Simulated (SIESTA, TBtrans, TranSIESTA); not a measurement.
# Green-function transport: 3 layers of Mo in Li(110), on the host's in-plane sites (relaxed at zero bias, lead layers held), part 2 of 4

Aim: how much does the transmission of 3 layers of Mo in Li(110), on the host's in-plane sites (relaxed at zero bias, lead layers held) hang on the level of theory, and what does each level cost? The current runs along the third cell vector; the first and last atoms are layers of the leads.

SIESTA 5.4.2, TranSIESTA 5.4.2 and TBtrans 5.4.2; PBE, numerical atomic orbitals (DZP), PseudoDojo norm-conserving files converted to PSML; other levels are named step by step (the session's first sound run).

So far. Step 2 (Relaxing the channel): The path lists 16 of the run's 17 geometries; the energy of the last one is missing from the table. From the first geometry to the last the energy changes by -0.0840 eV. Step 3 (One principal layer of the lead): SIESTA lists orbital radii in bohr. The longest on the lead's atoms, 8.99 bohr, is 4.76 Å, so two such orbitals overlap up to 9.51 Å; the nearest atoms of layers two apart are 12.28 Å apart.

### Step 4. Self-consistent junction, 0 V, case PBE, DZP

This step: PBE, numerical atomic orbitals (DZP), PseudoDojo norm-conserving files converted to PSML; open system by non-equilibrium Green functions (TranSIESTA 5.4.2).

System of this step: 3 layers of Mo in Li(110), on the host's in-plane sites as built, then relaxed. The cell holds 16 atoms: 13 Li and 3 Mo. Cell: a = 3.440 Å, b = 2.979 Å, c = 37.278 Å, α = 90.0°, β = 90.0°, γ = 54.7°. Regions: left electrode layer, 4 atoms (4 Li); scattering region, 8 atoms (5 Li and 3 Mo); right electrode layer, 4 atoms (4 Li). The structure's axis is c.

Now the junction itself. A periodic cycle gives a start, then the density is found from Green functions with open boundaries, summed on a complex contour that starts below the deepest valence shell.

The input, DEV.fdf:

```
SystemLabel DEV
NumberOfAtoms 16
NumberOfSpecies 2
%block ChemicalSpeciesLabel
  1 3 Li
  2 42 Mo
%endblock ChemicalSpeciesLabel
LatticeConstant 1.0 Ang
%block LatticeVectors
  3.440000 0.000000 0.000000
  1.720000 2.432447 0.000000
  0.000000 0.000000 37.278352
%endblock LatticeVectors
AtomicCoordinatesFormat Ang
%block AtomicCoordinatesAndAtomicSpecies
  0.000000 0.000000 1.216224 1
  1.720000 0.000000 3.648671 1
  0.000000 0.000000 6.081118 1
  1.720000 0.000000 8.513566 1
  0.000001 0.000001 10.915627 1
  1.720000 0.000001 13.295062 1
  0.000000 -0.000000 15.442171 2
  1.720000 -0.000000 17.421805 2
  0.000001 -0.000000 19.402301 2
  1.720001 0.000000 21.551255 1
  -0.000000 0.000000 23.924339 1
  1.720000 -0.000000 26.315532 1
  0.000000 0.000000 28.764786 1
  1.720000 0.000000 31.197234 1
  0.000000 0.000000 33.629681 1
  1.720000 0.000000 36.062128 1
%endblock AtomicCoordinatesAndAtomicSpecies
XC.Functional GGA
XC.Authors PBE
PAO.BasisSize DZP
PAO.EnergyShift 0.01 Ry
PAO.SplitNorm 0.15
Mesh.Cutoff 300 Ry
ElectronicTemperature 300 K
Spin non-polarized
MaxSCFIterations 200
SCF.MustConverge true
SCF.DM.Tolerance 0.002
SCF.H.Tolerance 0.03 eV
TS.SCF.DM.Tolerance 0.0001
TS.SCF.H.Tolerance 2.205e-04 Ry
SCF.Mixer.Method Pulay
SCF.Mixer.Weight 0.05
SCF.Mixer.History 10
WriteMullikenPop 1
PAO.Polarization.NonPerturbative true
%block kgrid.MonkhorstPack
  8 0 0 0.0
  0 10 0 0.0
  0 0 2 0.0
%endblock kgrid.MonkhorstPack
%block TS.Elecs
  Left
  Right
%endblock TS.Elecs
%block TS.Elec.Left
  HS ELEC.TSHS
  DM-init bulk
  chemical-potential Left
  semi-inf-direction -A3
  electrode-position 1
  bulk true
  Eta 0.0001 eV
  Out-of-core true
  tbt.Out-of-core false
%endblock TS.Elec.Left
%block TS.Elec.Right
  HS ELEC.TSHS
  DM-init bulk
  chemical-potential Right
  semi-inf-direction +A3
  electrode-position end -1
  bulk true
  Eta 0.0001 eV
  Out-of-core true
  tbt.Out-of-core false
%endblock TS.Elec.Right
%block TS.ChemPots
  Left
  Right
%endblock TS.ChemPots
%block TS.ChemPot.Left
  mu V/2
  contour.eq
    begin
      C-Left
      T-Left
    end
%endblock TS.ChemPot.Left
%block TS.Contour.C-Left
  part circle
  from -80.0 eV + V/2 to -10 kT + V/2
  points 40
  method g-legendre
%endblock TS.Contour.C-Left
%block TS.Contour.T-Left
  part tail
  from prev to inf
  points 10
  method g-fermi
%endblock TS.Contour.T-Left
%block TS.ChemPot.Right
  mu -V/2
  contour.eq
    begin
      C-Right
      T-Right
    end
%endblock TS.ChemPot.Right
%block TS.Contour.C-Right
  part circle
  from -80.0 eV - V/2 to -10 kT - V/2
  points 40
  method g-legendre
%endblock TS.Contour.C-Right
%block TS.Contour.T-Right
  part tail
  from prev to inf
  points 10
  method g-fermi
%endblock TS.Contour.T-Right
TS.Elecs.Neglect.Principal true
TS.Contours.Eq.Pole 2.5 eV
%block TS.Contours.nEq
  neq
%endblock TS.Contours.nEq
%block TS.Contour.nEq.neq
  part line
  from -|V|/2 - 5 kT to |V|/2 + 5 kT
  delta 0.02 eV
  method mid-rule
%endblock TS.Contour.nEq.neq
Diag.ParallelOverK true
SaveElectrostaticPotential true
DM.UseSaveDM true
SolutionMethod transiesta
TS.Voltage 0 eV
TS.SCF.dQ.Converge false
TS.Contours.nEq.Eta 0.005 eV
```

The run is started by

```console
$ OMP_NUM_THREADS=1 mpirun -n 4 siesta DEV.fdf > dzp.scf0.out
```

Log:

```text
[set-up: chosen lines alone; mixer, timer, moment and ruler lines and repeats of a warning are left out throughout]
                           *  WELCOME TO SIESTA  *
reinit: Reading from file DEV.fdf
reinit: System Label: DEV
Semicore shell(s) with  2 electrons included in the valence for Li
Semicore shell(s) with  8 electrons included in the valence for Mo
# WARNING: This information might be incomplete!
siesta: System type = bulk
initatomlists: Number of atoms, orbitals, and projectors:     16   135   158
redata: Spin configuration                          = none
redata: Mesh Cutoff                                 =   300.0000 Ry
redata: Max. number of SCF Iter                     =      200
Total number of electrons:    81.000000
siesta: k-grid: Number of k-points = 93
Electrode: Left has very few k-points in the semi-infinite direction, at least 20 is recommended.
ts: Voltage                                         =    0.0000 Volts
ts: Electronic temperature                          =  300.000000 K
ts: Solution method                                 =    BTD
ts:           >> Electrodes <<
ts: >> Left
ts:   Semi-infinite direction for electrode         = negative wrt. E3
ts:   Chemical shift                                =    0.000000 eV
ts:   Electronic temperature                        =  300.000000 K
ts:   Bulk H, S in electrode region                 =    T
ts: >> Right
ts:   Semi-infinite direction for electrode         = positive wrt. E3
ts:   Chemical shift                                =    0.000000 eV
ts:   Electronic temperature                        =  300.000000 K
ts:   Bulk H, S in electrode region                 =    T
ts:            >> Residual contour <<
ts:    Number of poles                              =   16
ts:          >> Equilibrium contour <<
 Left principal cell is perfect!
 Right principal cell is perfect!
Attempting to read DM, EDM from TSDE file... Failed...
Attempting to read DM from file... Failed...
transiesta: Initialization run using siesta
InitMesh: MESH = 30 x 30 x 400 = 360000
InitMesh: Mesh cutoff (required, used) =   300.000   315.296 Ry
[...]
iscf     Eharris(eV)        E_KS(eV)     FreeEng(eV)     dDmax    Ef(eV) dHmax(eV)
   scf:    1    -1241.342915    -5949.651435    -5949.669038  0.672333 -4.769152841.366179
   scf:    2    15254.873160    -2773.433591    -2773.442296  2.688191-38.491442**********
   scf:    3    -5151.552741    -4059.876669    -4059.889031  0.620977-15.213416**********
   scf:    4    -3842.765694    -3951.945798    -3951.959661  0.092247-16.485650**********
   scf:    5    -4278.624543    -4116.970191    -4116.980531  0.148525-15.951120**********
   scf:    6    -4236.959529    -4177.149879    -4177.159522  0.032353-15.023025**********
   scf:    7    -2210.914483    -7418.540652    -7418.554717  1.716509 -3.950417531.310743
   scf:    8    24367.919408     4827.571008     4827.548407  1.947209  1.586030**********
   scf:    9   -11144.646567    -7989.404570    -7989.426402  1.995261 -4.749210300.888563
   scf:   10     6933.988515    -3834.295203    -3834.310808  1.732376-24.199750**********
   scf:   11   336096.613058    93213.398190    93213.394225277.239674 25.533514**********
   scf:   12   129335.468917   110867.189959   110867.186155467.811132 35.548354**********
[... 53 further cycles ...]
ts-scf:   18    -8401.095860    -8401.246988    -8401.246988  0.009161 -6.098325  0.693642
ts-q:         D        E1        C1        E2        C2         dQ
ts-q:    56.545    11.537     0.454    11.537     0.461 -0.191E-02
ts-scf:   19    -8401.076936    -8401.164771    -8401.164771  0.005330 -6.098325  0.200088
ts-q:    56.548    11.537     0.455    11.537     0.461  0.589E-03
ts-scf:   20    -8401.184056    -8401.174382    -8401.174382  0.002134 -6.098325  0.127477
ts-q:    56.544    11.537     0.455    11.537     0.461 -0.367E-02
ts-scf:   21    -8401.073001    -8401.124921    -8401.124921  0.003633 -6.098325  0.242171
ts-q:    56.550    11.537     0.455    11.537     0.460  0.294E-02
ts-scf:   22    -8401.226437    -8401.175179    -8401.175179  0.003327 -6.098325  0.157287
ts-q:    56.548    11.537     0.455    11.537     0.460 -0.470E-03
ts-scf:   23    -8401.104339    -8401.140400    -8401.140400  0.001555 -6.098325  0.022665
ts-q:    56.548    11.537     0.455    11.537     0.460 -0.280E-03
ts-scf:   24    -8401.137110    -8401.138724    -8401.138724  0.000159 -6.098325  0.012673
ts-q:    56.548    11.537     0.455    11.537     0.460  0.403E-03
ts-scf:   25    -8401.153894    -8401.146200    -8401.146200  0.000199 -6.098325  0.007023
ts-q:    56.548    11.537     0.455    11.537     0.460  0.124E-03
ts-scf:   26    -8401.138517    -8401.142404    -8401.142404  0.000061 -6.098325  0.005398
ts-q:    56.548    11.537     0.455    11.537     0.460  0.149E-03
ts-scf:   27    -8401.143626    -8401.143011    -8401.143011  0.000090 -6.098325  0.003857
ts-q:    56.548    11.537     0.455    11.537     0.460  0.189E-03
ts-scf:   28    -8401.146404    -8401.144701    -8401.144701  0.000110 -6.098325  0.004030
ts-q:    56.548    11.537     0.455    11.537     0.460  0.210E-03
ts-scf:   29    -8401.146639    -8401.145667    -8401.145667  0.000096 -6.098325  0.001812
SCF Convergence by DM+H criterion
max |DM_out - DM_in|         :     0.0000962427
max |H_out - H_in|      (eV) :     0.0018119769
     Q(TS) - Q(dev)          :     0.0002098044
SCF cycle converged after 29 iterations
[...]
siesta: E_KS(eV) =            -8278.8660
[...]
Max    0.183384    constrained
[...]
Max    0.164465    constrained
[...]
transiesta: Charge distribution, target =     81.00000
Total charge                  [Q]  :     81.00021
Device                        [D]  :     56.54827
Left                          [E1] :    11.53687
Left                 / device [C1] :     0.45483
Right                         [E2] :    11.53687
Right                / device [C2] :     0.46024
Other                         [O]  :      0.46313
Excess charge                [dQ]  :  2.09804E-04
[...]
siesta: Final energy (eV):
siesta:  Band Struct. =   -2758.097455
siesta:       Kinetic =    3651.625813
siesta:       Hartree =   30229.582524
siesta:         Edftu =       0.000000
siesta:       Eso     =       0.000000
siesta:    Ext. field =       0.000000
siesta:         Exch. =   -1330.576043
siesta:         Corr. =     -96.342734
siesta:     Bulk bias =       0.000000
siesta:   Exch.-corr. =   -1426.918776
siesta:  Ion-electron =  -65243.263078
siesta:       Ion-ion =   24510.107533
siesta:       Ekinion =       0.000000
siesta: D3 dispersion =       0.000000
siesta:         Total =   -8278.865983
ts:         E-dN  =       0.000000
ts:     Band Stru =   -1857.756521
ts:       Kinetic =    2515.502763
ts:      Ion-elec =  -64229.419711
ts:         Total =   -8401.145667
siesta:         Fermi =      -6.098325
siesta: Atomic forces (eV/Ang):
siesta:      1    0.000000   -0.000000    0.001964
siesta:      2    0.000000    0.000000   -0.005504
siesta:      3   -0.000000   -0.000000   -0.018541
siesta:      4    0.000000   -0.000000    0.183384
siesta:      5   -0.000000    0.000000   -0.164465
siesta:      6    0.000000   -0.000000   -0.033279
siesta:      7    0.000000    0.000000    0.027650
siesta:      8    0.000002   -0.000000    0.001796
siesta:      9   -0.000002   -0.000000   -0.024454
siesta:     10    0.000000    0.000000    0.026363
siesta:     11    0.000000   -0.000000   -0.000422
siesta:     12    0.000000    0.000000   -0.054075
siesta:     13    0.000000    0.000000    0.072413
siesta:     14   -0.000000   -0.000000   -0.011432
siesta:     15    0.000000    0.000000   -0.002844
siesta:     16   -0.000000   -0.000000    0.000111
siesta: ----------------------------------------
siesta:    Tot    0.000001   -0.000000   -0.001334
[...]
WARNING: BASIS_ENTHALPY and BASIS_HARRIS_ENTHALPY files are deprecated. They will be removed in future releases.
[...]
Mulliken Atomic Populations:
Atom #   charge [q] valence [e]  Species
     1     0.000000    3.000000  Li
     2     0.000069    2.999931  Li
     3    -0.000880    3.000880  Li
     4     0.004963    2.995037  Li
     5     0.009686    2.990314  Li
     6    -0.054555    3.054555  Li
     7     0.061657   13.938343  Mo
     8    -0.042201   14.042201  Mo
     9     0.059715   13.940285  Mo
    10    -0.061019    3.061019  Li
    11     0.028015    2.971985  Li
    12    -0.007105    3.007105  Li
    13     0.002021    2.997979  Li
    14    -0.000525    3.000525  Li
    15    -0.000051    3.000051  Li
    16     0.000000    3.000000  Li
--------------------
 Total    -0.000210
[...]
Job completed
Job completed
```

Wall time 1.8 min (4 MPI ranks of Intel Xeon Platinum 8488C (Sapphire Rapids), shared host); peak memory 0.97 GiB.

Numbers from this step:

```yaml
orbitals: 135
excess_charge_of_the_open_region: 2.10e-4 e
```

The open region is not held to a fixed charge; it ends 2.1e-4 electron over neutrality, which is small.

### Step 5. Transmission at zero bias, case PBE, DZP

This step: PBE, numerical atomic orbitals (DZP), PseudoDojo norm-conserving files converted to PSML; open system by non-equilibrium Green functions (TBtrans 5.4.2).

With the Hamiltonian fixed, the transmission follows on an energy grid along the real axis; no further self-consistency is needed.

The input, TBT.fdf:

```
TS.Voltage 0 eV
%block TBT.k
  14 0 0 0.0
  0 18 0 0.0
  0 0 1 0.0
%endblock TBT.k
%block TBT.Contour.line
  from -1.02 eV to 1.02 eV
  delta 0.04 eV
  method mid-rule
%endblock TBT.Contour.line
TBT.T.Bulk true
TBT.DOS.Gf true
TBT.T.Eig 0
TBT.Elecs.Eta 0.0001 eV
%include DEV.fdf
```

The run is started by

```console
$ OMP_NUM_THREADS=1 mpirun -n 4 tbtrans TBT.fdf > dzp.tbt0.out
```

Log:

```text
[set-up: chosen lines alone; mixer, timer, moment and ruler lines and repeats of a warning are left out throughout]
                           *  WELCOME TO TBtrans  *
reinit: Reading from file TBT.fdf
reinit: System Label: DEV
tbt: Number of transport k-points = 128
tbt: Electronic temperature (reference)             =  300.0000 K
tbt: No applied bias
tbt:           >> Electrodes <<
tbt: >> Left
tbt:   Chemical shift                               =    0.000000 eV
tbt:   Electronic temperature                       =  300.000000 K
tbt:   Electrode self-energy imaginary Eta          =  0.1000E-03 eV
tbt: >> Right
tbt:   Chemical shift                               =    0.000000 eV
tbt:   Electronic temperature                       =  300.000000 K
tbt:   Electrode self-energy imaginary Eta          =  0.1000E-03 eV
ts:              >> TBtrans contour <<
 Left principal cell is perfect!
 Right principal cell is perfect!
Region (8): [A]-device
  [ 5 -- 12 ]
  [ 1 -- 4 ]
  [ 5 -- 8 ]
  [ 13 -- 16 ]
  [ 9 -- 12 ]
Region (3): [TRI] device region
tbt: [memory] sum of electrode and sparse: 2.836 MB
tbt: Estimated file size of DEV.TBT.nc: 3.445 MB
[...]
Currents (ensure entire Fermi function window):
Left -> Right, V [V] / I [A]:  0.00000     V /  0.00000     A
Left -> Right, V [V] / P [W]:  0.00000     V /  0.00000     W
```

The job ended after 6 s (4 MPI ranks; peak memory 0.18 GiB).

This step gave:

| Property | Result |
| --- | --- |
| transmission at the Fermi level | 0.4568 |
| open channels of the lead | 0.8606 |
| conductance | 0.4564 G₀ |
| conductance per area | 4.23e14 S/m² |

One spin. Transmission against energy, zero at the Fermi level:

```csv
energy (eV),transmission
-1.000,0.286
-0.920,0.305
-0.800,0.298
-0.720,0.316
-0.600,0.331
-0.520,0.363
-0.440,0.403
-0.320,0.405
-0.240,0.423
-0.160,0.407
-0.040,0.463
0.000,0.457
0.040,0.459
0.160,0.443
0.240,0.483
0.280,0.484
0.320,0.482
0.440,0.465
0.520,0.447
0.600,0.437
0.720,0.408
0.800,0.375
0.920,0.372
1.000,0.383
```

At the mean Fermi level; k in fractions of b1, b2. Transmission by k, the first 40 of 128 rows:

```
      k1         k2    weight         t
 -0.4286   1.04e-17  0.007937    0.9694
 -0.3571   1.01e-18  0.007937    0.8369
 -0.2857  -5.74e-18  0.007937    0.7745
 -0.2143   5.19e-18  0.007937    0.2668
 -0.1429  -2.87e-18  0.007937   0.06504
-0.07143  -1.43e-18  0.007937   0.08836
       0          0  0.003968    0.5869
     0.5  -1.98e-17  0.003968    0.1218
 -0.4286    0.05556  0.007937    0.4017
 -0.3571    0.05556  0.007937    0.9874
 -0.2857    0.05556  0.007937    0.9719
 -0.2143    0.05556  0.007937     0.944
 -0.1429    0.05556  0.007937    0.7034
-0.07143    0.05556  0.007937    0.1997
       0    0.05556  0.007937    0.4011
 0.07143    0.05556  0.007937    0.1166
  0.1429    0.05556  0.007937    0.2315
  0.2143    0.05556  0.007937    0.2772
  0.2857    0.05556  0.007937   7.73e-4
  0.3571    0.05556  0.007937    0.3779
  0.4286    0.05556  0.007937    0.6239
     0.5    0.05556  0.007937     0.501
 -0.4286     0.1111  0.007937  1.85e-10
 -0.3571     0.1111  0.007937    0.8738
 -0.2857     0.1111  0.007937     0.999
 -0.2143     0.1111  0.007937    0.9685
 -0.1429     0.1111  0.007937    0.9988
-0.07143     0.1111  0.007937    0.8767
       0     0.1111  0.007937   0.07176
 0.07143     0.1111  0.007937   0.01659
  0.1429     0.1111  0.007937    0.1974
  0.2143     0.1111  0.007937    0.5015
  0.2857     0.1111  0.007937    0.5268
  0.3571     0.1111  0.007937    0.2046
  0.4286     0.1111  0.007937  0.001304
     0.5     0.1111  0.007937    0.4114
 -0.4286     0.1667  0.007937   0.06979
 -0.3571     0.1667  0.007937    0.3141
 -0.2857     0.1667  0.007937    0.9986
 -0.2143     0.1667  0.007937    0.7885
```

Mulliken DOS an atom, one spin over height of the atomic layer and energy from the Fermi level.

Values in states/eV, 22 rows by 8 columns, each cell a mean:
```
0.2 0.2 1.4 3.0 1.4 0.2 0.2 0.2
0.3 0.2 2.1 5.4 2.1 0.2 0.3 0.3
0.2 0.1 0.4 0.3 0.4 0.1 0.3 0.3
0.2 0.1 0.6 0.4 0.6 0.1 0.3 0.2
0.2 0.1 0.3 0.3 0.3 0.1 0.2 0.2
0.3 0.1 0.6 0.3 0.6 0.1 0.3 0.2
0.3 0.2 0.5 0.3 0.5 0.1 0.3 0.3
0.3 0.2 0.5 0.3 0.5 0.1 0.3 0.2
0.3 0.3 0.6 0.5 0.6 0.3 0.3 0.2
0.2 0.2 0.5 0.3 0.5 0.2 0.3 0.2
0.2 0.1 0.5 0.3 0.5 0.1 0.3 0.2
0.2 0.2 0.8 0.3 0.8 0.2 0.2 0.2
0.2 0.2 0.5 0.2 0.5 0.2 0.2 0.2
0.2 0.1 0.4 0.2 0.4 0.1 0.2 0.2
0.1 0.2 0.4 0.2 0.4 0.2 0.2 0.2
0.1 0.1 0.5 0.2 0.5 0.2 0.2 0.1
0.1 0.2 0.5 0.2 0.5 0.2 0.1 0.1
0.1 0.1 0.4 0.2 0.4 0.1 0.1 0.1
0.1 0.1 0.4 0.2 0.4 0.1 0.1 0.1
0.1 0.1 0.5 0.3 0.5 0.1 0.2 0.2
0.1 0.1 0.6 0.4 0.6 0.1 0.1 0.2
0.1 0.1 0.6 0.3 0.6 0.1 0.1 0.2
```
Columns: height of the atomic layer (Å) from 10.9 to 26.3 (not evenly spaced); rows upwards: energy from the Fermi level (eV) from -1 to 1.

One spin. Table of open channels of the lead by energy, zero at the Fermi level:

```csv
energy (eV),open channels of the lead
-1.000,0.638
-0.920,0.639
-0.880,0.639
-0.800,0.678
-0.720,0.686
-0.640,0.686
-0.600,0.686
-0.520,0.686
-0.440,0.718
-0.360,0.757
-0.320,0.773
-0.240,0.805
-0.160,0.821
-0.120,0.821
-0.040,0.861
0.000,0.861
0.040,0.869
0.120,0.876
0.160,0.884
0.240,0.892
0.320,0.900
0.360,0.916
0.440,0.908
0.520,0.916
0.600,0.845
0.640,0.853
0.720,0.861
0.800,0.845
0.880,0.829
0.920,0.805
1.000,0.750
```

One spin; device region. Density of states, device against energy, zero at the Fermi level; read off at these points:

```
energy (eV)  density of states, device (states/eV)
     -1.000                                   1.91
     -0.960                                   2.01
     -0.880                                   2.35
     -0.840                                   1.95
     -0.800                                   2.13
     -0.720                                   1.58
     -0.680                                   1.71
     -0.640                                   1.67
     -0.560                                   1.61
     -0.520                                   1.88
     -0.440                                   2.02
     -0.400                                   1.65
     -0.360                                   1.62
     -0.280                                   1.74
     -0.240                                   2.14
     -0.200                                   1.71
     -0.120                                   2.22
     -0.080                                   2.04
     -0.040                                   3.78
      0.000                                   2.41
      0.040                                   2.15
      0.080                                   2.00
      0.120                                   2.15
      0.200                                   4.59
      0.240                                   2.19
      0.280                                   2.31
      0.360                                   2.72
      0.400                                   2.02
      0.440                                   2.63
      0.520                                   1.88
      0.560                                   1.65
      0.640                                   1.86
      0.680                                   2.43
      0.720                                   2.60
      0.800                                   2.03
      0.840                                   2.12
      0.880                                   2.05
      0.920                                   32.3
      0.960                                   3.07
      1.000                                   2.31
```

The conductance is 0.456 G0. By hand: With G0 = 2e²/h = 77.48 µS, G = 0.456 × 77.48 µS = 35.4 µS, a resistance of 28.3 kΩ a cell. Per area that is a resistance of 0.00237 Ω µm², or 1.11 fΩ m² once the contact resistance of the lead's 0.8607 channels (thermal mean) is taken off.

(Part 2 of 4 ends here.)

[Logs are printed without paths, hosts, clocks, repeated set-up lines and the standing remarks that a program may print on its own settings, such as how far it seeks lower states.]

[Hosts, paths, dates, database ids (printed as entryN), source tags and the programs' standing remarks are cut or masked in the printed files.]

[The hand estimate by Mott's formula is printed only where it lies within 25 % of the full integral.]
